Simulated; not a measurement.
# GaN/AlN: short-period superlattices, part 4 of 6

How do the layer thicknesses change the gap of GaN/AlN? The crystals are GaN wurtzite(0001) and AlN wurtzite(0001), on a common net of side 3.175 Å (-1.4 % and +1.4 % against typed lattice constants near PBE's). Layer spacings come from each crystal relaxed along the normal on that net, and the joins take bond lengths estimated from both crystals. The stacks are then relaxed. The first steps treat the bulk crystals alone. PBEsol has lattice constants of its own, so the true strain differs.

PBEsol DFT, plane waves, PAW files (the session's first sound run).

So far, gap on the k-mesh (eV): step 3 (the bulk crystal and its band edges, strain -0.014, crystal GaN wurtzite(0001)) 1.89; step 5 (the bulk crystal and its band edges, strain 0.0144, crystal AlN wurtzite(0001)) 3.70.

## (8) Minibands and complex bands along the stacking, atomic layers of each crystal 16×16, gap between the searched band edges 1.81112 eV

This step: PBEsol DFT, plane waves, PAW files; complex bands by layer matching along the plane's normal.

The whole cell is now the period, so open channels are minibands and Im kz is the decay through the stack.

The input, input.yaml:

```yaml
crystal:
  lattice:
    - [3.175, 0.0, 0.0]
    - [-1.5875, 2.749630657, 0.0]
    - [0.0, 0.0, 40.4476726476]
  atoms:
    - { symbol: "N", position: [0.3333333333, 0.6666666667, 0.0003026807] }
    - { symbol: Ga, position: [0.6666666667, 0.3333333333, 0.0160434534] }
    - { symbol: "N", position: [0.6666666667, 0.3333333333, 0.0645294187] }
    - { symbol: Ga, position: [0.3333333333, 0.6666666667, 0.080041215] }
    - { symbol: "N", position: [0.3333333333, 0.6666666667, 0.1285373705] }
    - { symbol: Ga, position: [0.6666666667, 0.3333333333, 0.1440504239] }
    - { symbol: "N", position: [0.6666666667, 0.3333333333, 0.1925426726] }
    - { symbol: Ga, position: [0.3333333333, 0.6666666667, 0.2080518679] }
    - { symbol: "N", position: [0.3333333333, 0.6666666667, 0.2565428657] }
    - { symbol: Ga, position: [0.6666666667, 0.3333333333, 0.272051722] }
    - { symbol: "N", position: [0.6666666667, 0.3333333333, 0.3205443375] }
    - { symbol: Ga, position: [0.3333333333, 0.6666666667, 0.3360558587] }
    - { symbol: "N", position: [0.3333333333, 0.6666666667, 0.3845525617] }
    - { symbol: Ga, position: [0.6666666667, 0.3333333333, 0.4000607393] }
    - { symbol: "N", position: [0.6666666667, 0.3333333333, 0.4485529394] }
    - { symbol: Ga, position: [0.3333333333, 0.6666666667, 0.4641498089] }
    - { symbol: "N", position: [0.3333333333, 0.6666666667, 0.5127297695] }
    - { symbol: Al, position: [0.6666666667, 0.3333333333, 0.5265539763] }
    - { symbol: "N", position: [0.6666666667, 0.3333333333, 0.5735080851] }
    - { symbol: Al, position: [0.3333333333, 0.6666666667, 0.587543783] }
    - { symbol: "N", position: [0.3333333333, 0.6666666667, 0.6344730256] }
    - { symbol: Al, position: [0.6666666667, 0.3333333333, 0.6485062631] }
    - { symbol: "N", position: [0.6666666667, 0.3333333333, 0.6954382578] }
    - { symbol: Al, position: [0.3333333333, 0.6666666667, 0.7094760315] }
    - { symbol: "N", position: [0.3333333333, 0.6666666667, 0.7564091576] }
    - { symbol: Al, position: [0.6666666667, 0.3333333333, 0.7704474037] }
    - { symbol: "N", position: [0.6666666667, 0.3333333333, 0.8173804672] }
    - { symbol: Al, position: [0.3333333333, 0.6666666667, 0.8314160246] }
    - { symbol: "N", position: [0.3333333333, 0.6666666667, 0.8783469193] }
    - { symbol: Al, position: [0.6666666667, 0.3333333333, 0.8923812185] }
    - { symbol: "N", position: [0.6666666667, 0.3333333333, 0.9393132765] }
    - { symbol: Al, position: [0.3333333333, 0.6666666667, 0.9533032989] }
kpoints:
  mp_grid: { grid: [12, 12, 2] }
scf:
  occupations: { method: fixed }
  max_iter: 120
hamiltonian:
  xc: pbesol
output:
  eigenvalues: true
  transmission:
    leads: [[0, 0]]
    kpoints: [[0.0, 0.0], [0.5, 0.0]]
    e_range: [-1.5, 3.31]
    de: 0.07
```

Command:

```sh
dft run input.yaml --threads 4 --pin off --max-ram 10240MiB --backend cpu --events-out ev --progress --plain --runs-dir out
```

Numbers of over 12 decimals in the logs are rounded to 6 here.

The log of the run:

```text
[...]
Crystal: 32 atoms, lattice volume = 353.111 Å³
Basis set: ecut = 420 eV, 6903 PW (Γ)
Bands: 136, of which v1, the nominal top of the filled ones, is band 104 counted from 1 (103 counted from 0)
Symmetry: 6 space group operations
[...]
k-points: 38 of 288 (time reversal used)
[...]
SCF iter   1: F=—  HF=-40230.359567 eV  |F-HF|=—  |Δ(HF+E_count)|=         —  Δρ=1.15e-2  dr2=4.83e-1  ethr=1.77e-3  ⟨swp⟩=4.6  Hψ=17411  notcnv=0  defer=1111
[...]
SCF iter   8: F=-40230.219027 eV  HF=-40230.219027 eV  |F-HF|=5.71e-9  |Δ(HF+E_count)|=  7.35e-10  Δρ=2.72e-6  dr2=2.47e-8  ethr=4.81e-11  ⟨swp⟩=13.9  Hψ=27480  notcnv=0
SCF 1 converged in 8 iterations: F = -40230.219027 eV  dr2 = 2.47e-8
[...]
transmission: 54 of 108 steps passed
transmission: 108 of 108 steps passed
SCF converged after 8 iterations
Free energy (F): -40230.219027 eV
[...]
Internal energy: -40230.219027 eV  (E = F + TS)
E sigma→0 (E₀):  -40230.219027 eV
Fermi energy:    8.792645 eV
[...]
--- Band table (eV; the first three rows and the last of 38) ---
  k-point 0: bands = [... 100 lower, 8.5288, 8.5288, 8.7926, 8.7926, 10.6038, 11.2389, 11.7341, 12.1454, ... 28 higher]
  k-point 1: bands = [... 100 lower, 8.5288, 8.5288, 8.7926, 8.7926, 10.6070, 11.2247, 11.7950, 12.0145, ... 28 higher]
  k-point 2: bands = [... 100 lower, 8.4456, 8.4555, 8.5224, 8.7186, 11.0830, 11.6352, 12.1023, 12.4758, ... 28 higher]
  k-point 37: bands = [... 100 lower, 7.0531, 7.0635, 7.4273, 7.4665, 12.9959, 13.4364, 13.7477, 13.8922, ... 28 higher]
--- Transmission ---
  basis      : 85 plane waves across, 54 finite elements along
  points     : 2, as listed
  energies   : 69 from -1.500000 to 3.260000 eV about the Fermi level, 0.070000 eV apart; the leads are filled to 0.905566 eV, and channels, transmission and decay are at 0.880000 eV
  crystal 0  : N16Ga8Al8, at the sites [0, 0], period 40.4477 Å: whole cells are its period
    offset         : up to 0.0000 Å between an atom of the period and one for which it stands
    channels       : 0.000000e0 a spin
    conductance    : none, the energies end too early or step too widely for 300 K: set another output.transmission.e_range or a lower de, or, where they end at an eighth of basis.ecutwfc, a higher one
    slowest decay  : 0.1869 /Å at (0.0000, 0.0000)
```

The job ended after 88 s (4 threads of Arm Neoverse V1, shared host; peak memory 2.1 GiB).

Numbers from this step:

* decay constant at the filling level, zone centre: 0.1869 Å⁻¹
* decay constant at the filling level, slowest listed point: 0.1869 Å⁻¹

Lower lead, k parallel (0, 0); values up to 0.4456 1/Å, a degenerate pair printed once or twice; energies at which all values exceed this have no row. The Im kz of the slowest decaying states by energy, zero at the highest filled level on the SCF mesh:

```
energy (eV)  decay 1 (Å⁻¹)  decay 2 (Å⁻¹)
      -1.50          0.229              -
      -1.36         0.0162          0.193
      -1.22          0.163              -
      -1.08          0.165              -
      -1.01        0.00744          0.163
      -0.87          0.177              -
      -0.73         0.0307          0.260
      -0.59         0.0632          0.306
      -0.45         0.0711          0.333
      -0.31          0.400              -
      -0.24         0.0753          0.414
      -0.10          0.117              -
      -0.03          0.129              -
       0.04          0.139              -
       0.18          0.155              -
       0.32          0.167              -
       0.46          0.176              -
       0.53          0.179              -
       0.67          0.184              -
       0.81          0.186              -
       0.95          0.187              -
       1.09          0.185              -
       1.23          0.180              -
       1.30          0.177              -
       1.44          0.167              -
       1.58          0.151              -
       1.72          0.122              -
       1.86         0.0972              -
       2.00          0.119              -
       2.07          0.120              -
       2.21          0.111              -
       2.35         0.0842              -
       2.49         0.0625              -
       2.63         0.0815              -
       2.77         0.0732              -
       2.84         0.0610              -
       2.98              -              -
       3.12         0.0349              -
       3.26              -              -
```

Lower lead, k parallel (0.5, 0); values up to 0.4456 1/Å, a degenerate pair printed once or twice; energies at which all values exceed this have no row. Table of Im kz of the slowest decaying states by energy, zero at the highest filled level on the SCF mesh:

```
energy (eV)  decay 1 (Å⁻¹)  decay 2 (Å⁻¹)  decay 3 (Å⁻¹)
      -1.50         0.0655          0.101          0.121
      -1.36          0.132          0.185              -
      -1.22          0.215          0.217              -
      -1.08          0.189          0.240              -
      -1.01          0.251          0.282              -
      -0.87          0.268          0.351              -
      -0.73          0.283          0.397              -
      -0.59          0.295          0.434              -
      -0.45          0.306              -              -
      -0.31          0.316              -              -
      -0.24          0.320              -              -
      -0.10          0.327              -              -
      -0.03          0.330              -              -
       0.04          0.333              -              -
       0.18          0.339              -              -
       0.32          0.343              -              -
       0.46          0.346              -              -
       0.53          0.348              -              -
       0.67          0.350              -              -
       0.81          0.351              -              -
       0.95          0.351              -              -
       1.09          0.351              -              -
       1.23          0.350              -              -
       1.30          0.349              -              -
       1.44          0.346              -              -
       1.58          0.343              -              -
       1.72          0.339              -              -
       1.86          0.334              -              -
       2.00          0.329              -              -
       2.07          0.325              -              -
       2.21          0.318              -              -
       2.35          0.310              -              -
       2.49          0.300              -              -
       2.63          0.289              -              -
       2.77          0.277              -              -
       2.84          0.270              -              -
       2.98          0.254              -              -
       3.12          0.236              -              -
       3.26          0.213              -              -
```

At the listed wavevectors the last open channel is at -0.31 eV and the next at +2.98 eV on the grid, wider than the gap, since narrow bands can fall between grid energies. At +0.88 eV, the grid energy nearest the filling level (the middle of the gap on the SCF mesh), the slowest state at the listed wavevectors decays with κ = 0.187 Å⁻¹, its amplitude falling by e over 5.4 Å.

## (9) Relaxation, stack GaN 4 / AlN 8, atomic layers of each crystal 4×8

This step: PBEsol DFT, plane waves, PAW files.

System of this step: GaN (4) / AlN (8). The cell holds 12 atoms: 6 N, 2 Ga and 4 Al. Its edges and angles: a = 3.175 Å, b = 3.175 Å, c = 15.033 Å, α = 90.0°, β = 90.0°, γ = 120.0°. Regions: 0: GaN, 4 atoms (2 N and 2 Ga); 1: AlN, 8 atoms (4 N and 4 Al). The structure's axis is c.

The stack is relaxed at a fixed cell, since the spacings at the joins were only estimated. The total length stays as laid.

The input, input.yaml:

```yaml
crystal:
  lattice:
    - [3.175, 0.0, 0.0]
    - [-1.5875, 2.749630657, 0.0]
    - [0.0, 0.0, 15.0326247504]
  atoms:
    - { symbol: "N", position: [0.3333333333, 0.6666666667, 0.0] }
    - { symbol: Ga, position: [0.6666666667, 0.3333333333, 0.0428153349] }
    - { symbol: "N", position: [0.6666666667, 0.3333333333, 0.1726648426] }
    - { symbol: Ga, position: [0.3333333333, 0.6666666667, 0.2154801775] }
    - { symbol: "N", position: [0.3333333333, 0.6666666667, 0.3442391373] }
    - { symbol: Al, position: [0.6666666667, 0.3333333333, 0.380903524] }
    - { symbol: "N", position: [0.6666666667, 0.3333333333, 0.507906716] }
    - { symbol: Al, position: [0.3333333333, 0.6666666667, 0.5445711027] }
    - { symbol: "N", position: [0.3333333333, 0.6666666667, 0.6715742946] }
    - { symbol: Al, position: [0.6666666667, 0.3333333333, 0.7082386814] }
    - { symbol: "N", position: [0.6666666667, 0.3333333333, 0.8352418733] }
    - { symbol: Al, position: [0.3333333333, 0.6666666667, 0.8719062601] }
kpoints:
  mp_grid: { grid: [12, 12, 2] }
scf:
  occupations: { method: fixed }
  max_iter: 120
hamiltonian:
  xc: pbesol
output:
  eigenvalues: false
  forces: true
relax:
  f_tol: 0.02
  max_steps: 40
```

The log of the run:

```text
[...]
Crystal: 12 atoms, lattice volume = 131.236 Å³
Basis set: ecut = 420 eV, 2559 PW (Γ), exchange–correlation on 48×48×216 points (8 copies of the dense FFT grid, shifted against one another)
Bands: 46, of which v1, the nominal top of the filled ones, is band 34 counted from 1 (33 counted from 0)
Symmetry: 6 space group operations
[...]
k-points: 38 of 288 (time reversal used)
[...]
SCF iter   1: F=—  HF=-11869.445551 eV  |F-HF|=—  |Δ(HF+E_count)|=         —  Δρ=1.10e-2  dr2=1.76e-1  ethr=1.77e-3  ⟨swp⟩=4.8  Hψ=6289  notcnv=0  defer=351
[...]
SCF iter   6: F=-11869.394888 eV  HF=-11869.394888 eV  |F-HF|=4.61e-8  |Δ(HF+E_count)|=   2.05e-7  Δρ=2.91e-5  dr2=1.04e-6  ethr=1.47e-8  ⟨swp⟩=4.0  Hψ=5053  notcnv=0
SCF 1 converged in 6 iterations: F = -11869.394888 eV  dr2 = 1.04e-6
[...]
relax step   1: F+E_penalty+E_count = -11869.39488815 eV  Δ(F+E_penalty+E_count) = +0.000e0 eV  max|allowed force component| = 6.411e-1 eV/Å  Δτ_max = 0.0000 Å  (6 SCF iters, dr2 threshold 1.00e-5 eV, accepted)
[...]
SCF iter   4: F=-11869.408483 eV  HF=-11869.408496 eV  |F-HF|=1.28e-5  |Δ(HF+E_count)|=   1.54e-5  Δρ=9.61e-5  dr2=1.94e-5  ethr=3.78e-8  ⟨swp⟩=2.8  Hψ=5665  notcnv=0
SCF 2 converged in 4 iterations: F = -11869.408483 eV  dr2 = 1.94e-5
relax step   2: F+E_penalty+E_count = -11869.40848297 eV  Δ(F+E_penalty+E_count) = -1.359e-2 eV  max|allowed force component| = 2.606e-1 eV/Å  Δτ_max = 0.0182 Å  (4 SCF iters, dr2 threshold 2.57e-5 eV, accepted)
SCF iter   1: F=—  HF=-11869.413025 eV  |F-HF|=—  |Δ(HF+E_count)|=         —  Δρ=1.67e-3  dr2=3.08e-3  ethr=3.26e-5  ⟨swp⟩=3.1  Hψ=3560  notcnv=0  defer=114
[...]
SCF iter   5: F=-11869.412133 eV  HF=-11869.412135 eV  |F-HF|=1.70e-6  |Δ(HF+E_count)|=   1.63e-6  Δρ=3.09e-5  dr2=1.32e-6  ethr=6.24e-9  ⟨swp⟩=4.0  Hψ=5483  notcnv=0
SCF 3 converged in 5 iterations: F = -11869.412133 eV  dr2 = 1.32e-6
relax step   3: F+E_penalty+E_count = -11869.41213322 eV  Δ(F+E_penalty+E_count) = -3.650e-3 eV  max|allowed force component| = 1.054e-2 eV/Å  Δτ_max = 0.0098 Å  (5 SCF iters, dr2 threshold 4.24e-6 eV, accepted)
[...]
SCF iter   4: F=-11869.412134 eV  HF=-11869.412134 eV  |F-HF|=2.99e-8  |Δ(HF+E_count)|=   3.50e-9  Δρ=5.00e-6  dr2=4.20e-8  ethr=1.47e-10  ⟨swp⟩=4.0  Hψ=4610  notcnv=0
SCF 4 converged in 4 iterations: F = -11869.412134 eV  dr2 = 4.20e-8
relax step   4: F+E_penalty+E_count = -11869.41213431 eV  Δ(F+E_penalty+E_count) = -1.092e-6 eV  max|allowed force component| = 1.108e-2 eV/Å  Δτ_max = 0.0000 Å  (4 SCF iters, accepted)
SCF converged after 4 iterations
Free energy (F): -11869.412134 eV
[...]
Internal energy: -11869.412134 eV  (E = F + TS)
E sigma→0 (E₀):  -11869.412134 eV
Fermi energy:    7.959627 eV
[...]
--- Forces (eV/Å), atoms counted from 1 ---
  atom   1  N      0.00000000     0.00000000    -0.00372091
  atom   2  Ga     0.00000000     0.00000000     0.01108022
  atom   3  N      0.00000000     0.00000000    -0.00538978
  atom   4  Ga    -0.00000000     0.00000000    -0.00870445
  atom   5  N      0.00000000     0.00000000     0.00567500
  atom   6  Al    -0.00000000     0.00000000    -0.00030672
  atom   7  N      0.00000000     0.00000000    -0.00316759
  atom   8  Al     0.00000000     0.00000000     0.00571613
  atom   9  N      0.00000000     0.00000000    -0.00498528
  atom  10  Al     0.00000000     0.00000000     0.00515245
  atom  11  N      0.00000000     0.00000000    -0.00185691
  atom  12  Al     0.00000000     0.00000000     0.00050061
  max |Σ_I F_I| component: 7.22e-6 eV/Å
--- Relaxed structure (4 steps of the walk, 4 accepted, 0 SCFs on fresh bases) ---
  F+E_penalty+E_count = -11869.41213431 eV   max|allowed force component| = 1.108e-2 eV/Å
  atoms:
    - { symbol: N, position: [0.333333, 0.666667, -0.000574294] }
    - { symbol: Ga, position: [0.666667, 0.333333, 0.041448] }
    - { symbol: N, position: [0.666667, 0.333333, 0.172139] }
    - { symbol: Ga, position: [0.333333, 0.666667, 0.213773] }
    - { symbol: N, position: [0.333333, 0.666667, 0.344697] }
    - { symbol: Al, position: [0.666667, 0.333333, 0.381520] }
    - { symbol: N, position: [0.666667, 0.333333, 0.507995] }
    - { symbol: Al, position: [0.333333, 0.666667, 0.545362] }
    - { symbol: N, position: [0.333333, 0.666667, 0.671761] }
    - { symbol: Al, position: [0.666667, 0.333333, 0.709115] }
    - { symbol: N, position: [0.666667, 0.333333, 0.835520] }
    - { symbol: Al, position: [0.333333, 0.666667, 0.872786] }
[...]
```

The job ended after 13 s (4 threads; peak memory 0.52 GiB; 50 s of CPU time).

Step by step:

```
step  energy less that of the first step (eV)  largest force component (eV/Å)
   1                                   0.0000                          0.6411
   2                                  -0.0136                          0.2606
   3                                  -0.0172                          0.0105
   4                                  -0.0172                          0.0111
```

The run keeps the 6 symmetry operations that it works with, so distortions that break them were not tested.

The atoms that moved most (Å):

```
atom     dx     dy      dz  length
 Ga4  0.000  0.000  -0.026   0.026
 Ga2  0.000  0.000  -0.021   0.021
Al12  0.000  0.000   0.013   0.013
Al10  0.000  0.000   0.013   0.013
 Al8  0.000  0.000   0.012   0.012
 Al6  0.000  0.000   0.009   0.009
  N1  0.000  0.000  -0.009   0.009
  N3  0.000  0.000  -0.008   0.008
```

Final coordinates:

```xyz
12
Lattice="3.1750 0.0000 0.0000 -1.5875 2.7496 0.0000 0.0000 0.0000 15.0326" Properties=species:S:1:pos:R:3 pbc="T T T"
N     0.0000    1.8331   -0.0086
Ga    1.5875    0.9165    0.6231
N     1.5875    0.9165    2.5877
Ga    0.0000    1.8331    3.2136
N     0.0000    1.8331    5.1817
Al    1.5875    0.9165    5.7352
N     1.5875    0.9165    7.6365
Al    0.0000    1.8331    8.1982
N     0.0000    1.8331   10.0983
Al    1.5875    0.9165   10.6599
N     1.5875    0.9165   12.5601
Al    0.0000    1.8331   13.1203
```

This step gave:

- free energy: -11869.4121 eV
- Fermi energy: 7.960 eV

The largest force component on a free atom ends at 0.011 eV/Å.

(Part 4 of 6 ends here.)

[Logs are printed without paths, hosts, clocks, repeated set-up lines and the standing remarks that a program may print on its own settings, such as how far it seeks lower states.]

[Hosts, paths, dates, database ids (printed as entryN), source tags and the programs' standing remarks are cut or masked in the printed files.]
